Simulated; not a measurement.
Computed results, one entry a study.

## Structural relaxation of phosphorene, 3 layers, N on P sites (72 atoms)

The cell holds 72 atoms: 48 P and 24 N. Its edges and angles: a = 10.340 Å, b = 9.102 Å, c = 29.176 Å, α = 90.0°, β = 90.0°, γ = 90.0°. It derives from P (phosphorene) and N. 3 layers of phosphorene (a = 3.314 A), 3 x 2 cells, biaxial strain +4 %, every second layer slid by 0.500 of a1; facing atoms 3.38, 3.4 A apart; 16 A of vacuum; 24 of 72 P replaced by N at random; displaced by a Gaussian of 0.02 A; then relaxed. Regions: layer 1, 24 atoms (18 P and 6 N); layer 2, 24 atoms (9 N and 15 P); layer 3, 24 atoms (9 N and 15 P). Vacuum lies along c.

```
method                                        : Kohn-Sham DFT, PBE+D3(BJ), PAW (set soft_2), plane waves
program                                       : unnamed code
settings of one run                           : cutoff 420 eV, 1×2×1 k-mesh, Gaussian occupations, smearing width 0.05 eV
cost                                          : 3 runs, 12 min in all on 8 threads of Arm Neoverse V2, shared host (the runs of this entry)
notes                                         : The program’s warnings: xc potential rough in thin density. 2 levels are partly filled, by over 2 % (on the run’s k-points): no clear gap opens at this level. Levels of broken or missing bonds inside a gap of the host would look the same.
energy change in the relaxation               : -1065 meV/atom
r.m.s. displacement                           : 1.422 Å
largest displacement                          : 3.377 Å
free energy per atom                          : -631.7587 eV/atom
r.m.s. force component                        : 0.01043 eV/Å
potential in mid-vacuum, over the Fermi level : 4.849 eV
wall time of the 3 DFT runs                   : 12 min
```

Relaxation lowers the energy by 1065 meV/atom and moves atoms by 1.4 Å r.m.s.; the r.m.s. force component goes from 1.5 to 0.010 eV/Å. So large a gain means that the built structure is unstable at this level: the end is another structure, not the start's nearby minimum. First to last step the energy falls by 76.681 eV; the largest move, 3.38 Å, is that of N49.

[Logs are printed without paths, hosts, clocks, repeated set-up lines and the standing remarks that a program may print on its own settings, such as how far it seeks lower states.]

[Hosts, paths, dates, database ids (printed as entryN), source tags and the programs' standing remarks are cut or masked in the printed files.]
